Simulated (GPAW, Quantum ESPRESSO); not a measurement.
# Cu K-edge XANES of Cu (Copper, Fm-3m), part 3 of 4

Do two independent programs agree on the Cu K edge of Cu (Copper, Fm-3m)? The same cell and functional are run with XSpectra and with GPAW.

Quantum ESPRESSO 7.5 and GPAW 26.7.0; core-hole supercells, plane-wave PAW PBE.

So far. Step 7 (Spectrum with XCH, Cu atom 1 (Quantum ESPRESSO)): The total-energy difference is 9014.10 eV. One term is added: -29.93 eV, since the hole is spin-paired here and a spin-polarised one costs that much less in the free atom (computed apart). The photon energy is then 8984.17 eV. The tabulated edge of the element is 8979 eV. The functional leaves an error of a few eV in such absolute values.

## Step 10: Spectrum without a core hole, Cu atom 1 (GPAW)

Level of this step: X-ray absorption from dipole matrix elements to empty bands, plane-wave PAW PBE (GPAW).

This cheap baseline ignores the attraction of the hole: it shows the absorber's empty states as they are in the ground state. The data set with a hole of occupation 0 only carries the core orbital.

Input file xas.py:

```python
import numpy as np
from ase import Atoms
from ase.parallel import parprint, paropen
from gpaw import GPAW, PW, FermiDirac, Mixer, MixerDif, setup_paths
from gpaw.test import gen
setup_paths.insert(0, '.')
gen('Cu', name='nch1s', xcname='PBE', corehole=(1, 0, 0), write_xml=True)
from gpaw.mpi import world
world.barrier()

atoms = Atoms('Cu',
    cell=[[0, 1.8075, 1.8075],
     [1.8075, 0, 1.8075],
     [1.8075, 1.8075, 0]],
    scaled_positions=[[0, 0, 0]],
    pbc=True)
atoms.calc = calc = GPAW(legacy_gpaw=True, mode=PW(500), xc='PBE', setups={0: 'nch1s'},
    kpts={'size': (16, 16, 16), 'gamma': True}, occupations=FermiDirac(0.1),
    charge=0, mixer=Mixer(0.1, 5, 50), maxiter=150,
    convergence={'density': 0.0001}, txt='scf.txt')
energy = atoms.get_potential_energy() + calc.get_reference_energy()
ef = calc.get_fermi_level()
out = dict(energy=energy, fermi=ef, forces=atoms.get_forces().tolist())
parprint(f'all-electron energy {energy:.4f} eV, Fermi level {ef:.4f} eV')
ev = np.array([[calc.get_eigenvalues(k, s) for k in range(len(calc.get_ibz_k_points()))] for s in range(calc.get_number_of_spins())])
out['homo'], out['lumo'], out['counts'] = ev[ev < ef].max(), ev[ev > ef].min(), sorted(set((ev < ef).sum((0, 2)).tolist()))
out['filled'] = (ev[:, 0] < ef).sum(1).tolist()

from ase.units import Ha
from gpaw.xas import dipole_matrix_elements
nb = int(calc.get_number_of_electrons() / 2) + 10
top = nb
nscf = calc.fixed_density(kpts={'size': (14, 14, 14), 'gamma': True},
    convergence={'eigenstates': 1.0}, txt='nscf.txt')
nscf.diagonalize_full_hamiltonian(nbands=nb)
cell = atoms.cell.array
ops = [cell.T @ U.T @ np.linalg.inv(cell.T) for U in nscf.wfs.kd.symmetry.op_scc]
E = np.arange(-25, 34, 0.1)
fwhm = np.interp(E, [4, 25], [1.55, 3.5])
Y, X, zero, highest = 0, 0, 1e9, 1e9
for spin in range(nscf.get_number_of_spins()):
    wfs = nscf.wfs
    A = dipole_matrix_elements(wfs.setups[0])
    eps = np.zeros((wfs.kd.nibzkpts, nb))
    d = np.zeros((3, A.shape[1], wfs.kd.nibzkpts, nb), complex)
    for kpt in wfs.kpt_u:
        if kpt.s == spin and 0 in kpt.P_ani:
            eps[kpt.k] = kpt.eps_n * Ha
            d[:, :, kpt.k] = (kpt.weight * wfs.nspins / 2) ** 0.5 * np.inner(A, kpt.P_ani[0])
    world.sum(eps)
    world.sum(d)
    T = np.einsum('amkn,bmkn->abkn', d, d.conj()).real
    T = sum(np.einsum('ai,ijkn,bj->abkn', R, T, R) for R in ops) / len(ops)
    empty = eps > ef
    zero, highest = min(zero, eps[empty].min()), min(highest, eps[:, top - 1].min())
    lines = [(eps, T, empty)] if spin == 0 else lines + [(eps, T, empty)]
for eps, T, empty in lines:
    f = np.einsum('aakn->akn', T).reshape(3, -1)
    x = eps.ravel() - zero
    w = np.interp(x, E, fwhm) / 2.35482
    g = np.exp(-0.5 * ((E[:, None] - x) / w) ** 2) / (w * (2 * np.pi) ** 0.5)
    Y = Y + (f * empty.ravel()) @ g.T
    X = X + (f * ~empty.ravel()) @ g.T
out.update(E=E.round(2).tolist(), xas=Y.tolist(), xes=X.tolist(), zero=zero, valid=highest - zero, nk=len(eps), nb=nb)
for i in range(0, len(E), 10):
    parprint(f'{E[i]:7.2f}', *(f'{v:10.3e}' for v in Y[:, i]))
import json
with paropen('out.json', 'w') as f:
    json.dump(out, f)
```

Command:

```console
OMP_NUM_THREADS=1 mpirun -n 4 gpaw python xas.py
```

Numbers of over 12 decimals in the logs are rounded to 6 here.

The log of the run:

```text
Input parameters:
  convergence: {density: 0.0001}
  kpts: {gamma: True,
         size: (16, 16, 16)}
  maxiter: 150
  mixer: {backend: pulay,
          beta: 0.1,
          method: separate,
          nmaxold: 5,
          weight: 50}
  mode: {ecut: 500.0,
         name: pw}
  occupations: {fixmagmom: False,
                name: fermi-dirac,
                width: 0.1}
  setups: {0: nch1s}
  xc: PBE

Initialize ...

[...]
*d    :     0.814825
--------------------------------

Diagonalizing with gridspacing h=0.050

state   all-electron     PAW
-------------------------------
4s:      -0.169359    -0.169444
4p:      -0.025646    -0.025509
3d:      -0.185175    -0.185614
*f:                    0.070264
-------------------------------
all-electron energy -45025.1156 eV, Fermi level 8.0334 eV
[...]
32.00  1.464e-07  1.464e-07  1.464e-07
  33.00  1.440e-07  1.440e-07  1.440e-07
[key lines of the parts left out:]
Converged after 9 iterations.
Dipole moment: (0.000000, 0.000000, 0.000000) |e|*Ang
Free energy:     -3.668159
Fermi level: 8.03345
```

The Cu K spectrum, Cu atom 1, no core hole (energy from the lowest empty level; intensity scaled to a mean of 1 over the first 20 eV):

```csv
E (eV),intensity
-2.00,0.00
-1.25,0.02
-0.50,0.13
0.25,0.38
1.00,0.59
1.75,0.64
2.50,0.63
3.25,0.56
4.00,0.52
4.75,0.58
5.50,0.64
6.25,0.64
7.00,0.69
7.75,0.75
8.50,0.79
9.25,0.89
10.00,1.02
10.75,1.12
11.50,1.25
12.25,1.41
13.00,1.55
13.75,1.61
14.50,1.59
15.25,1.52
16.00,1.43
16.75,1.33
17.50,1.24
18.25,1.17
19.00,1.15
19.75,1.19
20.50,1.30
21.25,1.44
22.00,1.56
22.75,1.61
23.50,1.58
24.25,1.51
25.00,1.41
25.75,1.33
26.50,1.27
27.25,1.22
28.00,1.15
28.75,1.07
29.50,1.01
30.25,0.98
```

Main maxima below 29 eV (height): 2.0 eV (0.64), 14.0 eV (1.61) and 22.8 eV (1.61). 

The same matrix elements for filled bands give the Cu K emission of Cu atom 1 (ground-state approximation; energy from the lowest empty level, largest value 1):

```csv
E (eV),emission
-24.00,0.00
-23.25,0.00
-22.50,0.00
-21.75,0.00
-21.00,0.00
-20.25,0.00
-19.50,0.00
-18.75,0.00
-18.00,0.00
-17.25,0.00
-16.50,0.00
-15.75,0.00
-15.00,0.00
-14.25,0.00
-13.50,0.00
-12.75,0.00
-12.00,0.00
-11.25,0.00
-10.50,0.00
-9.75,0.00
-9.00,0.02
-8.25,0.06
-7.50,0.12
-6.75,0.21
-6.00,0.33
-5.25,0.51
-4.50,0.72
-3.75,0.95
-3.00,0.95
-2.25,0.63
-1.50,0.43
-0.75,0.43
0.00,0.29
0.75,0.07
1.50,0.01
2.25,0.00
3.00,0.00
```

Emission maxima: -3.4 eV (1.00).

## Step 11: Supercell without a hole, the energy reference (GPAW)

Total energies of two programs can't be mixed, so the cell and mesh of GPAW's hole run get a reference energy of their own.

Input file scf.py:

```python
import numpy as np
from ase import Atoms
from ase.parallel import parprint, paropen
from gpaw import GPAW, PW, FermiDirac, Mixer, MixerDif, setup_paths
from gpaw.test import gen
setup_paths.insert(0, '.')
gen('Cu', name='nch1s', xcname='PBE', corehole=(1, 0, 0), write_xml=True)
from gpaw.mpi import world
world.barrier()

atoms = Atoms('Cu13',
    cell=[[-1.8075, 5.4225, 0],
     [5.4225, 0, 1.8075],
     [0, -1.8075, -5.4225]],
    scaled_positions=[[0, 0, 0],
     [0.38461538, 0.46153846, 0.15384615],
     [0.15384615, 0.38461538, 0.46153846],
     [0.46153846, 0.15384615, 0.38461538],
     [0.76923077, 0.92307692, 0.30769231],
     [0.23076923, 0.07692308, 0.69230769],
     [0.53846154, 0.84615385, 0.61538462],
     [0.07692308, 0.69230769, 0.23076923],
     [0.84615385, 0.61538462, 0.53846154],
     [0.69230769, 0.23076923, 0.07692308],
     [0.30769231, 0.76923077, 0.92307692],
     [0.61538462, 0.53846154, 0.84615385],
     [0.92307692, 0.30769231, 0.76923077]],
    pbc=True)
atoms.calc = calc = GPAW(legacy_gpaw=True, mode=PW(500), xc='PBE', setups={0: 'nch1s'},
    kpts={'size': (5, 5, 5), 'gamma': True}, occupations=FermiDirac(0.1),
    charge=0, mixer=Mixer(0.1, 5, 50), maxiter=150,
    convergence={'density': 0.0001}, txt='scf.txt')
energy = atoms.get_potential_energy() + calc.get_reference_energy()
ef = calc.get_fermi_level()
out = dict(energy=energy, fermi=ef, forces=atoms.get_forces().tolist())
parprint(f'all-electron energy {energy:.4f} eV, Fermi level {ef:.4f} eV')
ev = np.array([[calc.get_eigenvalues(k, s) for k in range(len(calc.get_ibz_k_points()))] for s in range(calc.get_number_of_spins())])
out['homo'], out['lumo'], out['counts'] = ev[ev < ef].max(), ev[ev > ef].min(), sorted(set((ev < ef).sum((0, 2)).tolist()))
out['filled'] = (ev[:, 0] < ef).sum(1).tolist()
import json
with paropen('out.json', 'w') as f:
    json.dump(out, f)
```

Command:

```console
OMP_NUM_THREADS=1 mpirun -n 4 gpaw python scf.py
```

The log of the run:

```text
Input parameters:
  convergence: {density: 0.0001}
  kpts: {gamma: True,
         size: (5, 5, 5)}
  maxiter: 150
  mixer: {backend: pulay,
          beta: 0.1,
          method: separate,
          nmaxold: 5,
          weight: 50}
  mode: {ecut: 500.0,
         name: pw}
  occupations: {fixmagmom: False,
                name: fermi-dirac,
                width: 0.1}
  setups: {0: nch1s}
  xc: PBE

Initialize ...

[...]
*s    :     0.830641
4p(0) :    -0.025646     1.001365
*p    :     0.974354
3d(10):    -0.185175     0.276023
*d    :     0.814825
--------------------------------

Diagonalizing with gridspacing h=0.050

state   all-electron     PAW
-------------------------------
4s:      -0.169359    -0.169444
4p:      -0.025646    -0.025509
3d:      -0.185175    -0.185614
*f:                    0.070264
-------------------------------
all-electron energy -585326.5075 eV, Fermi level 8.0827 eV
[key lines of the parts left out:]
Converged after 13 iterations.
Dipole moment: (0.000000, -0.000000, 0.000000) |e|*Ang
Free energy:    -47.694329
Fermi level: 8.08275
```

Reference energy: -585326.507 eV with the cores included.

## Step 12: Spectrum with XCH, Cu atom 1 (GPAW)

The holes are 5.7 Å apart. The excited electron is kept in the cell, where it fills the lowest empty states and screens the hole. After the field has converged, empty bands are computed with the density fixed and the dipole matrix elements are summed.

xas.py, as its differences from that of step 10:

```diff
@@ -6,3 +6,3 @@
 setup_paths.insert(0, '.')
-gen('Cu', name='nch1s', xcname='PBE', corehole=(1, 0, 0), write_xml=True)
+gen('Cu', name='fch1s', xcname='PBE', corehole=(1, 0, 1), write_xml=True)
 from gpaw.mpi import world
@@ -10,11 +10,23 @@
 
-atoms = Atoms('Cu',
-    cell=[[0, 1.8075, 1.8075],
-     [1.8075, 0, 1.8075],
-     [1.8075, 1.8075, 0]],
-    scaled_positions=[[0, 0, 0]],
+atoms = Atoms('Cu13',
+    cell=[[-1.8075, 5.4225, 0],
+     [5.4225, 0, 1.8075],
+     [0, -1.8075, -5.4225]],
+    scaled_positions=[[0, 0, 0],
+     [0.38461538, 0.46153846, 0.15384615],
+     [0.15384615, 0.38461538, 0.46153846],
+     [0.46153846, 0.15384615, 0.38461538],
+     [0.76923077, 0.92307692, 0.30769231],
+     [0.23076923, 0.07692308, 0.69230769],
+     [0.53846154, 0.84615385, 0.61538462],
+     [0.07692308, 0.69230769, 0.23076923],
+     [0.84615385, 0.61538462, 0.53846154],
+     [0.69230769, 0.23076923, 0.07692308],
+     [0.30769231, 0.76923077, 0.92307692],
+     [0.61538462, 0.53846154, 0.84615385],
+     [0.92307692, 0.30769231, 0.76923077]],
     pbc=True)
-atoms.calc = calc = GPAW(legacy_gpaw=True, mode=PW(500), xc='PBE', setups={0: 'nch1s'},
-    kpts={'size': (16, 16, 16), 'gamma': True}, occupations=FermiDirac(0.1),
-    charge=0, mixer=Mixer(0.1, 5, 50), maxiter=150,
+atoms.calc = calc = GPAW(legacy_gpaw=True, mode=PW(500), xc='PBE', setups={0: 'fch1s'},
+    kpts={'size': (5, 5, 5), 'gamma': True}, occupations=FermiDirac(0.1),
+    charge=-1, mixer=Mixer(0.1, 5, 50), maxiter=150,
     convergence={'density': 0.0001}, txt='scf.txt')
@@ -30,10 +42,9 @@
 from gpaw.xas import dipole_matrix_elements
-nb = int(calc.get_number_of_electrons() / 2) + 10
-top = nb
-nscf = calc.fixed_density(kpts={'size': (14, 14, 14), 'gamma': True},
-    convergence={'eigenstates': 1.0}, txt='nscf.txt')
-nscf.diagonalize_full_hamiltonian(nbands=nb)
+nb = int(calc.get_number_of_electrons() / 2) + 94
+top, nb = nb, nb + 8 + nb // 12
+nscf = calc.fixed_density(kpts={'size': (6, 6, 6), 'gamma': True}, nbands=nb,
+    convergence={'bands': top, 'eigenstates': 1e-5}, maxiter=60, txt='nscf.txt')
 cell = atoms.cell.array
 ops = [cell.T @ U.T @ np.linalg.inv(cell.T) for U in nscf.wfs.kd.symmetry.op_scc]
-E = np.arange(-25, 34, 0.1)
+E = np.arange(-6, 34, 0.1)
 fwhm = np.interp(E, [4, 25], [1.55, 3.5])
```

Command:

```console
OMP_NUM_THREADS=1 mpirun -n 4 gpaw python xas.py
```

The log of the run:

```text
Input parameters:
  charge: -1
  convergence: {density: 0.0001}
  kpts: {gamma: True,
         size: (5, 5, 5)}
  maxiter: 150
  mixer: {backend: pulay,
          beta: 0.1,
          method: separate,
          nmaxold: 5,
          weight: 50}
  mode: {ecut: 500.0,
         name: pw}
  occupations: {fixmagmom: False,
                name: fermi-dirac,
                width: 0.1}
  setups: {0: fch1s}
  xc: PBE

Initialize ...

[... PAW data sets ...]

Reference energy: -576261.627206  # eV

Spin-paired calculation

[... convergence settings ...]
Symmetries present (total): 6
  [... symmetry matrices ...]

125 k-points: 5 x 5 x 5 Monkhorst-Pack grid
23 k-points in the irreducible part of the Brillouin zone
       k-points in crystal coordinates                weights
   0:     0.00000000    0.00000000    0.00000000          1/125
   1:     0.20000000    0.00000000   -0.20000000          6/125
   2:     0.20000000    0.00000000    0.00000000          6/125
   3:     0.20000000    0.20000000   -0.20000000          6/125
   4:     0.20000000    0.20000000    0.00000000          6/125
   5:     0.20000000    0.20000000    0.20000000          2/125
   6:     0.40000000   -0.20000000   -0.40000000          6/125
   7:     0.40000000   -0.20000000   -0.20000000          6/125
   8:     0.40000000   -0.20000000    0.00000000          6/125
   9:     0.40000000   -0.20000000    0.20000000          6/125
          ...
  22:     0.40000000    0.40000000    0.40000000          2/125

Wave functions: Plane wave expansion
  Cutoff energy: 500.000 eV
  Number of coefficients (min, max): 3875, 3911
  Pulay-stress correction: 0.000000 eV/Ang^3 (de/decut=0.000000)
  Using FFTW library
  Wavefunction extrapolation:
    Improved wavefunction reuse through dual PAW basis

Occupation numbers: Fermi-Dirac:
  width: 0.1000  # eV

Eigensolver
   Davidson(niter=2)

Densities:
  Coarse grid: 30*30*30 grid
  Fine grid: 60*60*60 grid
  Total Charge: 0.000000

Density mixing:
  Method: separate
  Backend: pulay
  Linear mixing parameter: 0.1
  old densities: 5
  Width of damping distribution: 1.1
  Damping of long wavelength oscillations: 50

[... Hamiltonian set-up ...]
Number of atoms: 13
Number of atomic orbitals: 117
Number of bands in calculation: 91
Number of valence electrons: 144
Bands to converge: occupied

... initialized

Initializing position-dependent things.

Density initialized from atomic densities
Creating initial wave functions:
  91 bands from LCAO basis set

          Cu       Cu
             Cu
       Cu     CuCu
        Cu        Cu
          CuCu
             Cu
       Cu       Cu

Atomic positions and initial magnetic moments

Positions:
   0 Cu     0.000000    0.000000    0.000000    ( 0.0000,  0.0000,  0.0000)
   1 Cu     1.807500    1.807500    0.000000    ( 0.0000,  0.0000,  0.0000)
   2 Cu     1.807500   -0.000000   -1.807500    ( 0.0000,  0.0000,  0.0000)
   3 Cu    -0.000000    1.807500   -1.807500    ( 0.0000,  0.0000,  0.0000)
   4 Cu     3.615000    3.615000   -0.000000    ( 0.0000,  0.0000,  0.0000)
   5 Cu     0.000000   -0.000000   -3.615000    ( 0.0000,  0.0000,  0.0000)
   6 Cu     3.615000    1.807500   -1.807500    ( 0.0000,  0.0000,  0.0000)
[...]
10 Cu     3.615000    0.000000   -3.615000    ( 0.0000,  0.0000,  0.0000)
  11 Cu     1.807500    1.807500   -3.615000    ( 0.0000,  0.0000,  0.0000)
  12 Cu     0.000000    3.615000   -3.615000    ( 0.0000,  0.0000,  0.0000)

Unit cell:
           periodic     x           y           z      points  spacing
  1. axis:    yes   -1.807500    5.422500    0.000000    30     0.1642
  2. axis:    yes    5.422500    0.000000    1.807500    30     0.1642
  3. axis:    yes    0.000000   -1.807500   -5.422500    30     0.1642

  Lengths:   5.715817   5.715817   5.715817
  Angles:  107.457603 107.457603 107.457603

Effective grid spacing dv^(1/3) = 0.1785

iter:   1   -71.634309
iter:   2   -60.327034   -1.43  -1.14
iter:   3   -55.489139   -1.00  -1.33
iter:   4   -55.209399   -2.37  -1.77
iter:   5   -55.143133   -2.67  -1.88
iter:   6   -55.194221c  -2.11  -2.24
iter:   7   -55.016769   -2.56  -2.34
iter:   8   -55.011660   -4.28  -2.85
iter:   9   -55.006175c  -4.19  -3.28
iter:  10   -55.006881c  -4.48  -3.41
iter:  11   -55.006987c  -6.12  -3.48
iter:  12   -55.006253c  -5.48  -3.47
iter:  13   -55.006016c  -4.99  -3.52
iter:  14   -55.005877c  -6.69  -3.57
iter:  15   -55.005737c  -5.50  -3.74
iter:  16   -55.005715c  -6.51  -3.95
iter:  17   -55.005710c  -7.28  -4.96c
iter:  18   -55.005709c  -7.04  -5.13c
iter:  19   -55.005710c  -8.78c -5.41c

Converged after 19 iterations.

Dipole moment: (-0.000000, 0.000000, -0.000000) |e|*Ang

Energy contributions relative to reference atoms: (reference = -576261.627206)

Kinetic:       -139.359390
Potential:     +106.291586
External:        +0.000000
XC:             -22.812487
Entropy (-ST):   -0.133102
Local:           +0.941132
SIC:             +0.000000
--------------------------
Free energy:    -55.072261
Extrapolated:   -55.005710

Showing only first 2 kpts
 Kpt  Band  Eigenvalues  Occupancy
  0    70      7.64680    1.99700
  0    71      7.64680    1.99700
  0    72      8.20373    1.43433
  0    73      8.35004    0.73983

  1    70      7.53910    1.99898
  1    71      7.80744    1.98512
  1    72      7.99682    1.90511
[...]
Fermi level: 8.29678

No gap
No difference between direct/indirect transitions

Forces in eV/Ang:
  0 Cu    0.00000   -0.00000    0.00000
  1 Cu    0.09915    0.09214   -0.00829
  2 Cu    0.09214    0.00829   -0.09915
  3 Cu    0.00829    0.09915   -0.09214
  4 Cu    0.00822   -0.09854   -0.08276
  5 Cu   -0.00822    0.09854    0.08276
  6 Cu   -0.00829   -0.09915    0.09214
[...]
10 Cu   -0.09854    0.08276   -0.00822
 11 Cu   -0.09915   -0.09214    0.00829
 12 Cu    0.08276    0.00822    0.09854
Scalar-relativistic atomic PBE calculation for Cu (Copper, Z=29)
Core hole in 1s state (1s occupation: 1.0)
600 radial gridpoints.
|------------------------------------------------|
|------------------------------------------------|
[... the atom generator's iteration count ...]

Energy contributions:
-------------------------
Kinetic:    +1339.230883
XC:           -59.085921
Potential:  -2603.275106
-------------------------
Total:      -1323.130144

state      eigenvalue         ekin         rmax
-----------------------------------------------
1s^1.0 :  -337.749668   427.515904        0.034
2s^2.0 :   -41.949698    83.421411        0.192
2p^6.0 :   -37.151166    82.498815        0.153
3s^2.0 :    -4.962940    18.427143        0.596
3p^6.0 :    -3.405141    16.536931        0.594
3d^10.0:    -0.734416    11.206530        0.565
4s^1.0 :    -0.505388     1.738100        2.014
4p^0.0 :    -0.286135     1.009037        2.555
-----------------------------------------------
(units: Bohr and Hartree)

Generating PAW setup
Kinetic energy of the core from tauc = 1236.428728
Cutoffs:
rc(s)=2.200
rc(p)=2.200
rc(d)=2.000
rc(vbar)=1.800
rc(comp)=2.000
rc(nct)=2.200

Kinetic energy of the core states: 1225.427485
Charge: 1.0
Core electrons: 17.0
Valence electrons: 11.0
Pseudo-core charge: 0.261589
Shape function alpha=2.500
Pseudo-electron charge 3.285352
state    eigenvalue         norm
--------------------------------
4s(1) :    -0.505388     1.106958
*s    :     0.494612
4p(0) :    -0.286135     1.011234
*p    :     0.713865
3d(10):    -0.734416     0.191681
*d    :     0.265584
--------------------------------

Diagonalizing with gridspacing h=0.050

state   all-electron     PAW
-------------------------------
4s:      -0.505388    -0.505531
4p:      -0.286135    -0.286235
3d:      -0.734416    -0.734846
*f:                   -0.019789
-------------------------------
all-electron energy -576316.6329 eV, Fermi level 8.2968 eV
[...]
31.00  1.331e-07  1.331e-07  1.331e-07
  32.00  1.352e-07  1.352e-07  1.352e-07
  33.00  1.377e-07  1.377e-07  1.377e-07
```

(Continued in part 4 of 4.)

[Banner, clock and machine lines of the logs are left out without a mark of their own.]

[Logs are printed without paths, hosts, clocks, repeated set-up lines and the standing remarks that a program may print on its own settings, such as how far it seeks lower states.]

[Hosts, paths, dates, database ids (printed as entryN), source tags and the programs' standing remarks are cut or masked in the printed files.]

[Lists of maxima count a maximum above −3 eV only where it reaches 4 % of the highest in the window and stands out from its surroundings by 2 % of it (1.5 % where it reaches 55 %); shoulders and weaker maxima are passed over, and of the rest the first, up to two pre-edge ones and the few strongest are named.]
